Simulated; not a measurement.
# Scatterers in a linear Mg chain, part 3 of 4

Aim: how strongly do single defects scatter electrons in this chain?

DFT PBE, plane waves, PAW; relaxation of a chain's period (the session's first sound run).

So far, conductance of the junction (G₀): step 4 (transmission, 12 atoms, defect one atom moved sideways, not …) 7.9e-5.

### Step 5. Relaxing the junction

This step: DFT PBE, plane waves, PAW; relaxation of a junction in a chain, ends held.

System of this step: linear Mg chain, HH set into the chain. The cell holds 14 atoms: 12 Mg and 2 H. Cell: a = 7.500 Å, b = 7.500 Å, c = 38.657 Å, α = 90.0°, β = 90.0°, γ = 90.0°. Regions: held atoms, 7 atoms (7 Mg); free atoms, 7 atoms (5 Mg and 2 H). Vacuum lies along a and b. The structure's axis is c.

7 atoms at the defect are free to relax, while 7 stay where the perfect chain has them, so that the ends still repeat as a lead.

The input, input.yaml:

```yaml
crystal:
  lattice:
    - [7.5, 0.0, 0.0]
    - [0.0, 7.5, 0.0]
    - [0.0, 0.0, 38.6568737748]
  atoms:
    - { symbol: Mg, position: [0.5, 0.5, 0.0] }
    - { symbol: Mg, position: [0.5, 0.5, 0.080109672] }
    - { symbol: Mg, position: [0.5, 0.5, 0.160219344] }
    - { symbol: Mg, position: [0.5, 0.5, 0.240329016] }
    - { symbol: Mg, position: [0.5, 0.5, 0.320438688] }
    - { symbol: Mg, position: [0.5, 0.5, 0.40054836] }
    - { symbol: Mg, position: [0.5, 0.5, 0.480658032] }
    - { symbol: Mg, position: [0.5, 0.5, 0.59945164] }
    - { symbol: Mg, position: [0.5, 0.5, 0.679561312] }
    - { symbol: Mg, position: [0.5, 0.5, 0.759670984] }
    - { symbol: Mg, position: [0.5, 0.5, 0.839780656] }
    - { symbol: Mg, position: [0.5, 0.5, 0.919890328] }
    - { symbol: H, position: [0.5, 0.5, 0.522927358] }
    - { symbol: H, position: [0.5, 0.5, 0.544915686] }
kpoints:
  mp_grid: { grid: [1, 1, 2] }
scf:
  occupations: { method: fermi_dirac, width: 0.05 }
hamiltonian:
  xc: pbe
relax:
  constraints: [{ sites: [0, 1, 2, 3, 9, 10, 11] }]
  f_tol: 0.03
  max_steps: 40
```

Run with:

```
dft run input.yaml --threads 4 --pin off --max-ram 8192MiB --backend cpu --events-out ev --progress --plain --runs-dir out
```

Numbers of over 12 decimals in the logs are rounded to 6 here.

The program printed:

```text
[...]
Crystal: 14 atoms, lattice volume = 2174.449 Å³
Basis set: ecut = 420 eV, 42513 PW (Γ), exchange–correlation on 108×108×540 points (8 copies of the dense FFT grid, shifted against one another)
Bands: 75, of which v1, the nominal top of the filled ones, is band 61 counted from 1 (60 counted from 0)
Symmetry: 8 space group operations
[...]
k-points: 2
[...]
SCF iter   1: F=—  HF=-23101.679140 eV  |F-HF|=—  |Δ(HF+E_count)|=         —  Δρ=2.27e-3  dr2=5.69e-1  ethr=1.77e-3  ⟨swp⟩=27.0  Hψ=1049  notcnv=0
[...]
SCF iter   6: F=-23101.629803 eV  HF=-23101.629808 eV  |F-HF|=5.39e-6  |Δ(HF+E_count)|=   5.85e-6  Δρ=6.04e-6  dr2=7.11e-6  ethr=1.84e-8  ⟨swp⟩=6.5  Hψ=444  notcnv=0
SCF 1 converged in 6 iterations: F = -23101.629803 eV  dr2 = 7.11e-6
[...]
relax step   1: F+E_penalty+E_count = -23101.62980251 eV  Δ(F+E_penalty+E_count) = +0.000e0 eV  max|allowed force component| = 2.524e0 eV/Å  Δτ_max = 0.0000 Å  (6 SCF iters, dr2 threshold 2.25e-5 eV, accepted)
[...]
SCF iter   5: F=-23102.030812 eV  HF=-23102.030824 eV  |F-HF|=1.24e-5  |Δ(HF+E_count)|=   4.00e-6  Δρ=1.76e-5  dr2=1.30e-5  ethr=8.20e-8  ⟨swp⟩=4.0  Hψ=557  notcnv=0
SCF 2 converged in 5 iterations: F = -23102.030812 eV  dr2 = 1.30e-5
relax step   2: F+E_penalty+E_count = -23102.03081196 eV  Δ(F+E_penalty+E_count) = -4.010e-1 eV  max|allowed force component| = 8.920e-1 eV/Å  Δτ_max = 0.1623 Å  (5 SCF iters, dr2 threshold 1.00e-4 eV, accepted)
SCF iter   1: F=—  HF=-23102.141251 eV  |F-HF|=—  |Δ(HF+E_count)|=         —  Δρ=1.78e-3  dr2=8.86e-2  ethr=7.17e-4  ⟨swp⟩=10.0  Hψ=376  notcnv=0
[...]
SCF iter   5: F=-23102.128515 eV  HF=-23102.128526 eV  |F-HF|=1.12e-5  |Δ(HF+E_count)|=   2.73e-6  Δρ=1.36e-5  dr2=1.15e-5  ethr=4.08e-8  ⟨swp⟩=6.0  Hψ=421  notcnv=0
SCF 3 converged in 5 iterations: F = -23102.128515 eV  dr2 = 1.15e-5
[...]
relax step   3: F+E_penalty+E_count = -23102.12851526 eV  Δ(F+E_penalty+E_count) = -9.770e-2 eV  max|allowed force component| = 5.652e-2 eV/Å  Δτ_max = 0.1514 Å  (5 SCF iters, dr2 threshold 4.97e-5 eV, accepted)
[... from here on, the SCF cycles and remarks between the steps are left out ...]
relax step   4: F+E_penalty+E_count = -23102.12903491 eV  Δ(F+E_penalty+E_count) = -5.197e-4 eV  max|allowed force component| = 4.192e-2 eV/Å  Δτ_max = 0.0096 Å  (6 SCF iters, accepted)
relax step   5: F+E_penalty+E_count = -23102.12975856 eV  Δ(F+E_penalty+E_count) = -7.236e-4 eV  max|allowed force component| = 3.554e-2 eV/Å  Δτ_max = 0.0176 Å  (6 SCF iters, accepted)
relax step   6: F+E_penalty+E_count = -23102.13199090 eV  Δ(F+E_penalty+E_count) = -2.232e-3 eV  max|allowed force component| = 5.790e-2 eV/Å  Δτ_max = 0.0445 Å  (7 SCF iters, accepted)
relax step   7: F+E_penalty+E_count = -23102.13413274 eV  Δ(F+E_penalty+E_count) = -2.142e-3 eV  max|allowed force component| = 9.098e-2 eV/Å  Δτ_max = 0.0222 Å  (4 SCF iters, dr2 threshold 2.41e-6 eV, accepted)
relax step   8: F+E_penalty+E_count = -23102.15412599 eV  Δ(F+E_penalty+E_count) = -1.999e-2 eV  max|allowed force component| = 2.351e-1 eV/Å  Δτ_max = 0.0826 Å  (5 SCF iters, dr2 threshold 8.28e-6 eV, accepted)
relax step   9: F+E_penalty+E_count = -23102.20183112 eV  Δ(F+E_penalty+E_count) = -4.771e-2 eV  max|allowed force component| = 4.167e-1 eV/Å  Δτ_max = 0.1950 Å  (8 SCF iters, dr2 threshold 5.53e-5 eV, accepted)
relax step  10: F+E_penalty+E_count = -23102.28672418 eV  Δ(F+E_penalty+E_count) = -8.489e-2 eV  max|allowed force component| = 1.985e-1 eV/Å  Δτ_max = 0.1844 Å  (7 SCF iters, dr2 threshold 1.00e-4 eV, accepted)
relax step  11: F+E_penalty+E_count = -23102.30942913 eV  Δ(F+E_penalty+E_count) = -2.270e-2 eV  max|allowed force component| = 3.811e-2 eV/Å  Δτ_max = 0.1054 Å  (6 SCF iters, dr2 threshold 8.94e-6 eV, accepted)
relax step  12: F+E_penalty+E_count = -23102.31063978 eV  Δ(F+E_penalty+E_count) = -1.211e-3 eV  max|allowed force component| = 8.592e-3 eV/Å  Δτ_max = 0.0336 Å  (7 SCF iters, accepted)
relax step  13: F+E_penalty+E_count = -23102.30552231 eV  Δ(F+E_penalty+E_count) = +5.117e-3 eV  max|allowed force component| = 1.696e-1 eV/Å  Δτ_max = 0.0427 Å  (8 SCF iters, rejected (line search))
SCF iter   1: F=—  HF=-23102.311428 eV  |F-HF|=—  |Δ(HF+E_count)|=         —  Δρ=3.78e-4  dr2=3.88e-3  ethr=3.15e-5  ⟨swp⟩=4.0  Hψ=289  notcnv=0
[...]
SCF iter   8: F=-23102.310652 eV  HF=-23102.310652 eV  |F-HF|=1.80e-8  |Δ(HF+E_count)|=   1.04e-8  Δρ=2.83e-7  dr2=2.12e-8  ethr=8.20e-11  ⟨swp⟩=5.5  Hψ=420  notcnv=0
SCF 14 converged in 8 iterations: F = -23102.310652 eV  dr2 = 2.12e-8
relax step  14: F+E_penalty+E_count = -23102.31065161 eV  Δ(F+E_penalty+E_count) = -1.183e-5 eV  max|allowed force component| = 1.580e-3 eV/Å  Δτ_max = 0.0026 Å  (8 SCF iters, accepted)
SCF converged after 8 iterations
Free energy (F): -23102.310652 eV
[...]
Internal energy: -23102.304464 eV  (E = F + TS)
E sigma→0 (E₀):  -23102.307558 eV
Entropy (-TS):   -0.006188 eV (-0.442 meV/atom)
Fermi energy:    -1.253016 eV
[...]
--- Forces (eV/Å), atoms counted from 1 ---
  atom   1  Mg     0.00000000     0.00000000    -0.00121281
  atom   2  Mg    -0.00000000     0.00000000     0.00326154
  atom   3  Mg    -0.00000000     0.00000000     0.00490071
  atom   4  Mg     0.00000000     0.00000000    -0.30390773
  atom   5  Mg     0.00000000     0.00000000    -0.00158049
  atom   6  Mg     0.00000000     0.00000000     0.00106606
  atom   7  Mg     0.00000000     0.00000000    -0.00022961
  atom   8  Mg    -0.00000000     0.00000000    -0.00055627
  atom   9  Mg    -0.00000000     0.00000000    -0.00072076
  atom  10  Mg    -0.00000000     0.00000000     0.31666617
  atom  11  Mg    -0.00000000     0.00000000    -0.01084188
  atom  12  Mg     0.00000000     0.00000000    -0.00641625
  atom  13  H      0.00000000     0.00000000    -0.00030207
  atom  14  H     -0.00000000     0.00000000    -0.00011128
  max |Σ_I F_I| component: 1.53e-5 eV/Å
--- Relaxed structure (14 steps of the walk, 13 accepted, 0 SCFs on fresh bases) ---
  F+E_penalty+E_count = -23102.31065161 eV   max|allowed force component| = 1.580e-3 eV/Å
  atoms:
    - { symbol: Mg, position: [0.5, 0.5, 0.0] }
    - { symbol: Mg, position: [0.5, 0.5, 0.080109672] }
    - { symbol: Mg, position: [0.5, 0.5, 0.160219344] }
    - { symbol: Mg, position: [0.5, 0.5, 0.240329016] }
    - { symbol: Mg, position: [0.5, 0.5, 0.316688] }
    - { symbol: Mg, position: [0.5, 0.5, 0.392734] }
    - { symbol: Mg, position: [0.5, 0.5, 0.467852] }
    - { symbol: Mg, position: [0.5, 0.5, 0.608508] }
    - { symbol: Mg, position: [0.5, 0.5, 0.683637] }
    - { symbol: Mg, position: [0.5, 0.5, 0.759670984] }
    - { symbol: Mg, position: [0.5, 0.5, 0.839780656] }
    - { symbol: Mg, position: [0.5, 0.5, 0.919890328] }
    - { symbol: H, position: [0.5, 0.5, 0.512374] }
    - { symbol: H, position: [0.5, 0.5, 0.563988] }
```

The job ended after 75 s (4 threads of Intel Xeon Platinum 8488C (Sapphire Rapids), shared host; peak memory 2 GiB).

Step by step:

| step | energy less that of the first step (eV) | largest force component (eV/Å) |
| --- | --- | --- |
| 1 | 0.0000 | 2.5240 |
| 2 | -0.4010 | 0.8920 |
| 3 | -0.4987 | 0.0565 |
| 4 | -0.4992 | 0.0419 |
| 5 | -0.5000 | 0.0355 |
| 6 | -0.5022 | 0.0579 |
| 7 | -0.5043 | 0.0910 |
| 8 | -0.5243 | 0.2351 |
| 9 | -0.5720 | 0.4167 |
| 10 | -0.6569 | 0.1985 |
| 11 | -0.6796 | 0.0381 |
| 12 | -0.6808 | 0.0086 |
| 13 | -0.6757 | 0.1696 |
| 14 | -0.6808 | 0.0016 |

Relaxation step 13 was tried and not accepted.

Forces are held to the 8 operations that the run works with; a distortion that breaks them can't arise in this run.

The atoms that moved most (Å):

| atom | dx | dy | dz | length |
| --- | --- | --- | --- | --- |
| H14 | 0.000 | 0.000 | 0.737 | 0.737 |
| Mg7 | 0.000 | 0.000 | -0.495 | 0.495 |
| H13 | 0.000 | 0.000 | -0.408 | 0.408 |
| Mg8 | 0.000 | 0.000 | 0.350 | 0.350 |
| Mg6 | 0.000 | 0.000 | -0.302 | 0.302 |
| Mg9 | 0.000 | 0.000 | 0.158 | 0.158 |
| Mg5 | 0.000 | 0.000 | -0.145 | 0.145 |

Final coordinates:

```cif
data_structure
_symmetry_space_group_name_H-M 'P 1'
_symmetry_Int_Tables_number 1
_cell_length_a 7.5000
_cell_length_b 7.5000
_cell_length_c 38.6569
_cell_angle_alpha 90.000
_cell_angle_beta 90.000
_cell_angle_gamma 90.000
_cell_volume 2174.45
loop_
_atom_site_label
_atom_site_type_symbol
_atom_site_fract_x
_atom_site_fract_y
_atom_site_fract_z
_atom_site_occupancy
Mg1 Mg 0.50000 0.50000 0.00000 1
Mg2 Mg 0.50000 0.50000 0.08011 1
Mg3 Mg 0.50000 0.50000 0.16022 1
Mg4 Mg 0.50000 0.50000 0.24033 1
Mg5 Mg 0.50000 0.50000 0.31669 1
Mg6 Mg 0.50000 0.50000 0.39273 1
Mg7 Mg 0.50000 0.50000 0.46785 1
Mg8 Mg 0.50000 0.50000 0.60851 1
Mg9 Mg 0.50000 0.50000 0.68364 1
Mg10 Mg 0.50000 0.50000 0.75967 1
Mg11 Mg 0.50000 0.50000 0.83978 1
Mg12 Mg 0.50000 0.50000 0.91989 1
H13 H 0.50000 0.50000 0.51237 1
H14 H 0.50000 0.50000 0.56399 1
```

Numbers from this step:

```yaml
energy_at_zero_smearing: -23102.3076 eV
```

The largest force component on a free atom ends at 0.002 eV/Å, under the limit of 0.03. The first H ends nearest to Mg at 1.72 Å. 1 atom of the wire itself, hydrogen apart, moved by over 0.45 Å, up to 0.50 Å.

### Step 6. Transmission between the leads, 14 atoms, defect HH set into the chain

This step: DFT PBE, plane waves, PAW; transmission of a junction in a chain.

The transmission is computed for this geometry in the same way.

The input, input.yaml:

```yaml
crystal:
  lattice:
    - [7.5, 0.0, 0.0]
    - [0.0, 7.5, 0.0]
    - [0.0, 0.0, 38.6568737748]
  atoms:
    - { symbol: Mg, position: [0.5, 0.5, 0.0] }
    - { symbol: Mg, position: [0.5, 0.5, 0.080109672] }
    - { symbol: Mg, position: [0.5, 0.5, 0.160219344] }
    - { symbol: Mg, position: [0.5, 0.5, 0.240329016] }
    - { symbol: Mg, position: [0.5, 0.5, 0.3166884336] }
    - { symbol: Mg, position: [0.5, 0.5, 0.3927338902] }
    - { symbol: Mg, position: [0.5, 0.5, 0.467852428] }
    - { symbol: Mg, position: [0.5, 0.5, 0.6085083291] }
    - { symbol: Mg, position: [0.5, 0.5, 0.6836365072] }
    - { symbol: Mg, position: [0.5, 0.5, 0.759670984] }
    - { symbol: Mg, position: [0.5, 0.5, 0.839780656] }
    - { symbol: Mg, position: [0.5, 0.5, 0.919890328] }
    - { symbol: H, position: [0.5, 0.5, 0.5123743438] }
    - { symbol: H, position: [0.5, 0.5, 0.5639880687] }
kpoints:
  mp_grid: { grid: [1, 1, 4] }
scf:
  occupations: { method: fermi_dirac, width: 0.05 }
hamiltonian:
  xc: pbe
output:
  transmission:
    e_range: [-2, 2]
    de: 0.035
    kmesh: [1, 1]
    reduced_basis: true
    leads: [[11, 0]]
  dos: { projected: true, e_range: [-4, 3] }
  write_potential: true
  write_density: true
  volumetric_format: npy
```

The program printed:

```text
[...]
Crystal: 14 atoms, lattice volume = 2174.449 Å³
Basis set: ecut = 420 eV, 42513 PW (Γ)
Bands: 75, of which v1, the nominal top of the filled ones, is band 61 counted from 1 (60 counted from 0)
Symmetry: 8 space group operations
[...]
k-points: 3 of 4 (time reversal used)
[...]
SCF iter   1: F=—  HF=-23102.335037 eV  |F-HF|=—  |Δ(HF+E_count)|=         —  Δρ=2.70e-3  dr2=3.86e-1  ethr=1.77e-3  ⟨swp⟩=25.7  Hψ=1702  notcnv=0
[...]
SCF iter  10: F=-23102.311164 eV  HF=-23102.311164 eV  |F-HF|=3.42e-8  |Δ(HF+E_count)|=   4.16e-8  Δρ=4.81e-7  dr2=4.52e-8  ethr=8.20e-11  ⟨swp⟩=10.7  Hψ=665  notcnv=0
SCF 1 converged in 10 iterations: F = -23102.311164 eV  dr2 = 4.52e-8
[...]
transmission: 48 of 288 steps passed
transmission: 96 of 288 steps passed
[...]
transmission: 288 of 288 steps passed
[...]
Second SCF, for the conductance: iteration 1, dr2 1.163e-4 eV
Second SCF, for the conductance: iteration 2, dr2 9.505e-5 eV
Second SCF, for the conductance: iteration 3, dr2 3.856e-6 eV
Second SCF, for the conductance: iteration 4, dr2 6.866e-7 eV
Second SCF, for the conductance: iteration 5, dr2 4.083e-7 eV
Second SCF, for the conductance: iteration 6, dr2 2.557e-8 eV
transmission: 48 of 288 steps passed
transmission: 96 of 288 steps passed
[...]
transmission: 288 of 288 steps passed
SCF converged after 10 iterations
Free energy (F): -23102.311164 eV
[...]
Internal energy: -23102.305282 eV  (E = F + TS)
E sigma→0 (E₀):  -23102.308223 eV
Entropy (-TS):   -0.005882 eV (-0.420 meV/atom)
Fermi energy:    -1.256742 eV
[...]
--- Band table (eV) ---
  k-point 0: bands = [... 57 lower, -2.8525, -2.6466, -1.9734, -1.5892, -0.9386, -0.9386, -0.8619, -0.8619, ... 10 higher]
  k-point 1: bands = [... 57 lower, -2.9722, -2.5311, -2.0506, -1.5384, -0.9384, -0.9384, -0.8624, -0.8624, ... 10 higher]
  k-point 2: bands = [... 57 lower, -3.0967, -2.4281, -2.1390, -1.4951, -0.9383, -0.9383, -0.8629, -0.8629, ... 10 higher]
--- Transmission ---
  basis      : 497 plane waves across, 48 finite elements along
  points     : 1, standing for a mesh of 1 x 1
[...]
filled         : 164.1 meV under the level at which it is neutral
    channels       : 0.000000e0 a spin
[...]
slowest decay  : 0.0184 /Å at (0.0000, 0.0000)
  junction   : crystal 0 to crystal 0, 1.55 to 37.11 Å
    transmission   : 0.000000e0 a spin
[...]
conductance    : 4.3757e11 S/m² at 300 K (4.3904e11 on every other energy)
[...]
resistance     : 2.2396e0 Ω µm² beyond half of each lead's own
```

Wall time 2.1 min (4 threads); peak memory 3.4 GiB; 7.7 min of CPU time.

This step gave:

| Property | Result |
| --- | --- |
| energy at zero smearing | -23102.3082 eV |
| step of the lead's Hamiltonian | 5.9 meV |
| slowest decay in the lead at the energy nearest the Fermi level | 0.0184 Å⁻¹ |
| conductance of the junction | 0.003177 G₀ |

The transmission, one spin by energy, zero at the Fermi level:

energy (eV), transmission, one spin and a bar:
```
   -2.000      0.659 ##############################
   -1.895      0.640 #############################
   -1.790      0.622 ############################
   -1.685      0.602 ###########################
   -1.615      0.586 ###########################
   -1.510      0.558 #########################
   -1.405      0.521 ########################
   -1.300      0.476 ######################
   -1.195      0.424 ###################
   -1.090      0.369 #################
   -0.985      0.314 ##############
   -0.915      0.280 #############
   -0.810      0.235 ###########
   -0.705      0.196 #########
   -0.600      0.164 #######
   -0.495      0.138 ######
   -0.390      0.115 #####
   -0.285      0.094 ####
   -0.215      0.078 ####
   -0.110      0.044 ##
   -0.005      0.000 
    0.100      0.000 
    0.205      0.000 
    0.310      0.000 
    0.415      0.000 
    0.485      0.014 #
    0.590      0.056 ###
    0.695      0.080 ####
    0.800      0.099 ####
    0.905      0.118 #####
    1.010      0.138 ######
    1.115      0.162 #######
    1.185      0.181 ########
    1.290      0.214 ##########
    1.395      0.255 ############
    1.500      0.309 ##############
    1.605      0.392 ##################
    1.675      0.548 #########################
    1.710      0.089 ####
    1.745      0.379 #################
    1.815      0.486 ######################
    1.885      0.612 ############################
```

Open channels of the lead, one spin against energy, zero at the Fermi level:

| energy (eV) | open channels of the lead, one spin |
| --- | --- |
| -2.000 | 1 |
| -1.895 | 1 |
| -1.790 | 1 |
| -1.685 | 1 |
| -1.615 | 1 |
| -1.510 | 1 |
| -1.405 | 1 |
| -1.300 | 1 |
| -1.195 | 1 |
| -1.090 | 1 |
| -0.985 | 1 |
| -0.915 | 1 |
| -0.810 | 1 |
| -0.705 | 1 |
| -0.600 | 1 |
| -0.495 | 1 |
| -0.390 | 1 |
| -0.285 | 1 |
| -0.215 | 1 |
| -0.110 | 1 |
| -0.005 | 0 |
| 0.100 | 0 |
| 0.205 | 0 |
| 0.310 | 0 |
| 0.415 | 0 |
| 0.485 | 3 |
| 0.590 | 3 |
| 0.695 | 3 |
| 0.800 | 3 |
| 0.905 | 3 |
| 1.010 | 3 |
| 1.115 | 3 |
| 1.185 | 3 |
| 1.290 | 3 |
| 1.395 | 3 |
| 1.500 | 3 |
| 1.605 | 3 |
| 1.710 | 3 |
| 1.815 | 4 |
| 1.885 | 4 |

Projected DOS an atom over height of the atomic layer and energy from the Fermi level. Layers: Mg Mg Mg Mg Mg Mg Mg H H Mg Mg Mg Mg Mg (hydrogen named only where alone); broadened by a Gaussian of 0.15 eV, since few k-points sample the long cell.

Ten even steps from '0' (0.00 states/eV) to '9' (1.52 states/eV), each cell a mean:
```
00011121021110
00000010010000
22211110011112
21111010011111
00000000000000
00000000000000
00000000000000
00000010010000
11100011110001
22100011110002
00221011100122
11231012110132
22022102201320
22112101201311
12312202202214
22321312212232
32331312212242
43332322222343
45542331233355
77753431224458
66579622129966
11269710126521
```
Columns: height of the atomic layer (Å) from 0 to 35.6 (not evenly spaced); rows upwards: energy from the Fermi level (eV) from -3.98 to 1.47.

The conductance is 0.00318 G₀, with 0 channels a spin open in the lead; the transmission at the nearest energy alone would give 0 G₀, so T(E) varies within the thermal window. The lead's Hamiltonian steps by 5.9 meV, which the program lets pass, though it counts in the error estimate. The largest term of the program's error estimate is 100 %.

[end of part 3 of 4]

[Logs are printed without paths, hosts, clocks, repeated set-up lines and the standing remarks that a program may print on its own settings, such as how far it seeks lower states.]

[Hosts, paths, dates, database ids (printed as entryN), source tags and the programs' standing remarks are cut or masked in the printed files.]
